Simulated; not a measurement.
**From PBE to G0W0: SiO (puckered monolayer (GeS type))**

Aim: the quasiparticle gap of SiO (puckered monolayer (GeS type)), starting from PBE.

Main program and level: unnamed code; PBE, then G0W0 on it, plane waves, PAW.

### Step 1. Set-up

The cell holds 4 atoms: 2 Si and 2 O. Its edges and angles: a = 4.509 Å, b = 2.686 Å, c = 27.400 Å, α = 90.0°, β = 90.0°, γ = 90.0°. Vacuum lies along c.

The structure was relaxed with PBE. The runs that relaxed it are not among those shown. The Coulomb interaction is cut off across the vacuum.

### Step 2. Bands along the symmetry lines

Levels along a band path and on the mesh show where this functional puts the band edges.

This step: DFT, PBE, plane waves, PAW; PAW set soft_1.

The input, input.yaml:

```yaml
crystal:
  lattice:
    - [4.5089660309, 0.0, 0.0]
    - [0.0, 2.6859207781, 0.0]
    - [0.0, 0.0, 27.4]
  atoms:
    - { symbol: Si, position: [0.1910117887, 0.0, 0.5381102152] }
    - { symbol: O, position: [0.4089882113, 0.5, 0.510104564] }
    - { symbol: Si, position: [0.6910117887, 0.5, 0.4618897848] }
    - { symbol: O, position: [-0.0910117887, 0.0, 0.489895436] }
  periodic: [true, true, false]
kpoints:
  mp_grid: { grid: [4, 8, 1] }
  band_path:
    path: [[0, 0, 0], [0.5, 0, 0], [0.5, 0.5, 0], [0, 0.5, 0], [0, 0, 0]]
    npoints: 10
hamiltonian:
  xc: pbe
  pseudopotentials: { kind: paw, paw: { folder: soft_1 } }
scf:
  occupations: { method: fermi_dirac, width: 0.02 }
  n_extra_bands: 5
output:
  eigenvalues: true
  write_density: true
  write_potential: true
  elf: true
  volumetric_format: npy
```

Command:

```sh
$ dft run input.yaml --threads 4 --pin off --max-ram 17510MiB --backend cpu --events-out ev --progress --plain --runs-dir out
```

Numbers of over 12 decimals in the logs are rounded to 6 here.

The program printed:

```text
scf.n_extra_bands = 5 over 10 filled bands (N_el = 20.0): the run solves 15 bands
Engine: dft, aarch64-unknown-linux-gnu
Pseudopotentials: kind: paw
Pseudopotential: Si, paw, valence charge 4, recommended cutoff 420 eV (normal), soft_1/Si.paw
Pseudopotential: O, paw, valence charge 6, recommended cutoff 420 eV (normal), soft_1/O.paw
Functional definition: PBE
  parameter kappa = 0.804
  parameter beta = 0.066725
  exchange = pbe_x(kappa = kappa, mu = beta*pi^2/3)
  correlation = pbe_c(beta = beta)
Crystal: 4 atoms, lattice volume = 331.834 Å³
Basis set: ecut = 420 eV, 6533 PW (Γ)
Bands: 15, of which v1, the nominal top of the filled ones, is band 10 counted from 1 (9 counted from 0)
Symmetry: 4 space group operations
Space group: Pmn21 (ITA 31), of the structure as read, at distance tolerance 6.9e-5 Å
k-points: 15 of 32 (time reversal used)
Non-local potential: Si, projectors of the file, l = 0: 2, l = 1: 2, l = 2: 1
Non-local potential: O, projectors of the file, l = 0: 2, l = 1: 2, l = 2: 1
PAW form: soft (Blöchl's): semilocal exchange-correlation on the pseudo side does not see the compensation charge
PAW one-centre angular grid: Si, 110 points (default); XC on 64 Gauss nodes
PAW one-centre angular grid: O, 110 points (default); XC on 64 Gauss nodes
Initial density: superposition of atomic densities (neutral atoms: chi_scale 0, normalization atom)
Initial wavefunctions: pseudopotential atomic-orbital guess
Functional: x = pbe(κ = 0.804, μ = 0.219515), c = pbe(β = 0.066725)
SCF iter   1: F=—  HF=-2409.202977 eV  |F-HF|=—  |Δ(HF+E_count)|=         —  Δρ=5.36e-2  dr2=8.89e0  ethr=3.10e-3  ⟨swp⟩=13.6  Hψ=2360  notcnv=0
preconditioner: auto → Resta (q_TF=auto, 1.708 Å⁻¹)  ε∞=1.5  [insulator: Δε(μ)=1.419 eV  Ē_g=11.637 eV  σ=0.020 eV  W_gap=1.00  n_scr=32 (ndim 8)  ℏωp=8.2 eV  f_vac=0.754  D(μ)=0.00/eV (n_scr^D=0)  ε∞_Penn≈1.5  vacuum switching on, ρ_ref=9.8e-3 e/Å³]
SCF iter   2: F=—  HF=-2407.281674 eV  |F-HF|=—  |Δ(HF+E_count)|=    1.92e0  Δρ=3.07e-2  dr2=1.99e0  ethr=3.10e-3  ⟨swp⟩=5.1  Hψ=854  notcnv=0  defer=15
SCF iter   3: F=—  HF=-2406.819454 eV  |F-HF|=—  |Δ(HF+E_count)|=   4.62e-1  Δρ=8.21e-3  dr2=1.46e-1  ethr=3.10e-3  ⟨swp⟩=3.6  Hψ=678  notcnv=0  defer=15
SCF iter   4: F=—  HF=-2406.807940 eV  |F-HF|=—  |Δ(HF+E_count)|=   1.15e-2  Δρ=1.21e-3  dr2=5.78e-3  ethr=7.30e-4  ⟨swp⟩=2.8  Hψ=504  notcnv=0  defer=15
SCF iter   5: F=—  HF=-2406.807778 eV  |F-HF|=—  |Δ(HF+E_count)|=   1.63e-4  Δρ=3.28e-4  dr2=2.89e-4  ethr=2.89e-5  ⟨swp⟩=3.5  Hψ=520  notcnv=0  defer=15
SCF iter   6: F=—  HF=-2406.807831 eV  |F-HF|=—  |Δ(HF+E_count)|=   5.36e-5  Δρ=9.08e-5  dr2=2.79e-5  ethr=1.44e-6  ⟨swp⟩=3.1  Hψ=448  notcnv=0  defer=15
SCF iter   7: F=—  HF=-2406.807910 eV  |F-HF|=—  |Δ(HF+E_count)|=   7.85e-5  Δρ=1.75e-5  dr2=1.31e-6  ethr=1.39e-7  ⟨swp⟩=2.9  Hψ=394  notcnv=0  defer=15
SCF iter   8: F=-2406.807910 eV  HF=-2406.807910 eV  |F-HF|=5.86e-8  |Δ(HF+E_count)|=   5.54e-8  Δρ=4.22e-6  dr2=7.61e-8  ethr=5.00e-10  ⟨swp⟩=16.8  Hψ=1691  notcnv=0
SCF 1 converged in 8 iterations: F = -2406.807910 eV  dr2 = 7.61e-8
  greatest PAW one-centre occupation: 0.864 electrons in one spin orbital (limit 2), on the O atom at site 3 (counted from 0), in its partial waves of l = 0
NSCF: frozen V_eff on 41 k-points
WARN: The output density's exchange-correlation potential varies sharply where the density is thin. Do not read a vacuum level from v_tot or v_xc, or from such a field of the output density. On a cell that repeats whose density bears no net charge and no dipole along the vacuum's axis use v_es (v_loc + v_h of the components); under efield.dipole_correction with no amplitude use v_es + v_field, which holds any externa [...]
SCF converged after 8 iterations
Free energy (F): -2406.807910 eV
Harris-Foulkes:  -2406.807910 eV  (|F-HF|=5.86e-8)
Internal energy: -2406.807910 eV  (E = F + TS)
E sigma→0 (E₀):  -2406.807910 eV
Fermi energy:    -4.741850 eV
--- Per-component energies (eV) ---
  E_band       = -281.118625
  E_kinetic    = 420.993746
  E_local      = -18424.716826  (includes V_loc(G=0)·N_el)
  E_nonlocal   = 149.012210
  E_hartree    = 8970.138235
  E_xc         = -255.777523
  E_vxc        = -277.582630  (∫ρ·V_xc dr)
  E_paw        = -1347.519344  (= ΣΔE_a)
  E_vpaw       = -89.086576  (= ΣTr[D̂ρ^β])
  E_aug_tail   = 0.001632  (compensation charges beyond the density's cutoff)
  E_ewald      = 8081.059962
  E_smearing   = -0.000000  (= −TS)
  E_closure    = -0.000000  (closes the sum)
  Σ components = -2406.807910   (vs F -2406.807910, Δ=0.00e0)
--- Band table (eV; the first three rows and the last of 15) ---
  k-point 0: bands = [... 6 lower, -9.9436, -9.6773, -8.6991, -6.5628, -2.7494, -1.7653 (-1.7653°), -0.4218 (-0.4278°), -0.3516, ... 1 higher]
  k-point 1: bands = [... 6 lower, -10.8325, -9.4185, -8.5823, -6.4309, -2.2368, -1.5889 (-1.5889°), -0.1091 (-0.1147°), -0.0920, ... 1 higher]
  k-point 2: bands = [... 6 lower, -11.3144, -9.3002, -8.0134, -6.0839, -2.0092, -1.1405, 0.1649 (0.1647°), 0.3372, ... 1 higher]
  k-point 14: bands = [... 6 lower, -9.6708, -9.6708, -5.8450, -5.8450, -3.4313, -3.4313, -0.3208, -0.3208, ... 1 higher]
  ° read free of the cell's end (the report's vacuum.weakly_bound_levels)
```

It took 5.7 s on 4 threads of Arm Neoverse V1, shared host; peak memory 0.5 GiB; 22 s of CPU time.

Numbers from this step:

```yaml
filled_bands: 10
gap: 1.407 eV
valence_top_at: k = (0.000, 0.450, 0.000)
conduction_bottom_at: Y
least_direct_gap: 1.427 eV
cell_height: 27.4 Å
thickness_between_outer_atoms: 2.088 Å
ionisation_potential_top_face: 5.420 eV
electron_affinity_top_face: 4.013 eV
```

Over mesh and path the gap is 1.407 eV, from k = (0.000, 0.450, 0.000) to k = (0.000, 0.500, 0.000). The least direct gap found is 1.427 eV, at k = (0.000, 0.450, 0.000). On the 4×8×1 mesh alone the same run gives 1.459 eV, so that mesh misses an edge of PBE: 1.459 − 1.407 = +0.052 eV. The program's warnings for this run: xc potential rough in thin density.

Electronic bands along the path, in eV, zero at the top of the highest nominally filled band:

```csv
point,band 7,band 8,band 9,band 10,band 11,band 12,band 13,band 14
Γ,-4.52,-4.26,-3.28,-1.14,2.67,3.65,5.00,5.07
halfway,-4.44,-4.27,-3.35,-1.50,2.48,3.66,4.38,5.47
X,-4.86,-4.86,-2.46,-2.46,2.75,2.75,5.67,5.67
halfway,-4.43,-4.43,-1.72,-1.72,3.46,3.46,5.14,5.14
S,-4.25,-4.25,-0.43,-0.43,1.99,1.99,5.10,5.10
halfway,-4.36,-4.36,-0.25,-0.25,1.67,1.67,5.82,5.82
Y,-4.47,-4.47,-0.05,-0.05,1.41,1.41,6.58,6.58
halfway,-5.89,-3.88,-2.59,-0.66,3.41,4.28,5.58,5.76
Γ,-4.52,-4.26,-3.28,-1.14,2.67,3.65,5.00,5.07
```

Electrostatic potential energy in the ca plane at fractional y = 0.000, with atoms of Si and O within 0.2 Å of it. With pseudopotentials it is smooth inside the atoms' cores, unlike the true potential.

Ten even steps from '0' (-34 eV) to '9' (0 eV), each cell a mean:
```
99999999999999999999850005778999999999999999
99999999999999999999850006899999999999999999
99999999999999999998874258999999999999999999
99999999999999999998877889999999999999999999
99999999999999999998877889999999999999999999
99999999999999999999888888888999999999999999
99999999999999999999998887667899999999999999
99999999999999999999999874114799999999999999
99999999999999999999999850000589999999999999
99999999999999999999999840350489999999999999
99999999999999999999998750000689999999999999
99999999999999999999982024225899999999999999
```
Columns run along c (16.0 Å, from fractional 0.18 to 0.77 of the cell; values clipped at the 3rd and 97th percentile), rows up along a (4.5 Å). Atoms in or near the plane, at fractional coordinates: Si at (0.54, 0.19), O at (0.49, 0.91).

Valence density in the ca plane at fractional y = 0.000, with atoms of Si and O within 0.2 Å of it. It is the smooth field of the valence electrons, not physical close to the nuclei.

Ten steps, logarithmic in the rise over the least value, from '0' (0.0 e/Å³) to '9' (7.5 e/Å³), each cell a mean:
```
00000000000000000001369986322110000000000000
00000000000000000011358985211000000000000000
00000000000000000012346653100000000000000000
00000000000000000112333332100000000000000000
00000000000000000112222211000000000000000000
00000000000000000011221111111000000000000000
00000000000000000001111122222100000000000000
00000000000000000000001123333210000000000000
00000000000000000000001123223321000000000000
00000000000000000000011233223321000000000000
00000000000000000000124444334321000000000000
00000000000000000000247875433311000000000000
```
Columns run along c (16.0 Å, from fractional 0.18 to 0.77 of the cell), rows up along a (4.5 Å). Atoms in or near the plane, at fractional coordinates: Si at (0.54, 0.19), O at (0.49, 0.91).

[end of part 1 of 2]

[Paths, hosts, dates, memory and timing lines, banners, echoed tables and standing remarks are left out of the program output.]

[Logs are printed without paths, hosts, clocks, repeated set-up lines and the standing remarks that a program may print on its own settings, such as how far it seeks lower states.]

[Runs of the session that timed out or met a known fault of the program may be left out.]

[Cells called generated may have been cut or substituted from an entry of the Crystallography Open Database or the Materials Project.]

[Hosts, paths, dates, database ids (printed as entryN), source tags and the programs' standing remarks are cut or masked in the printed files.]
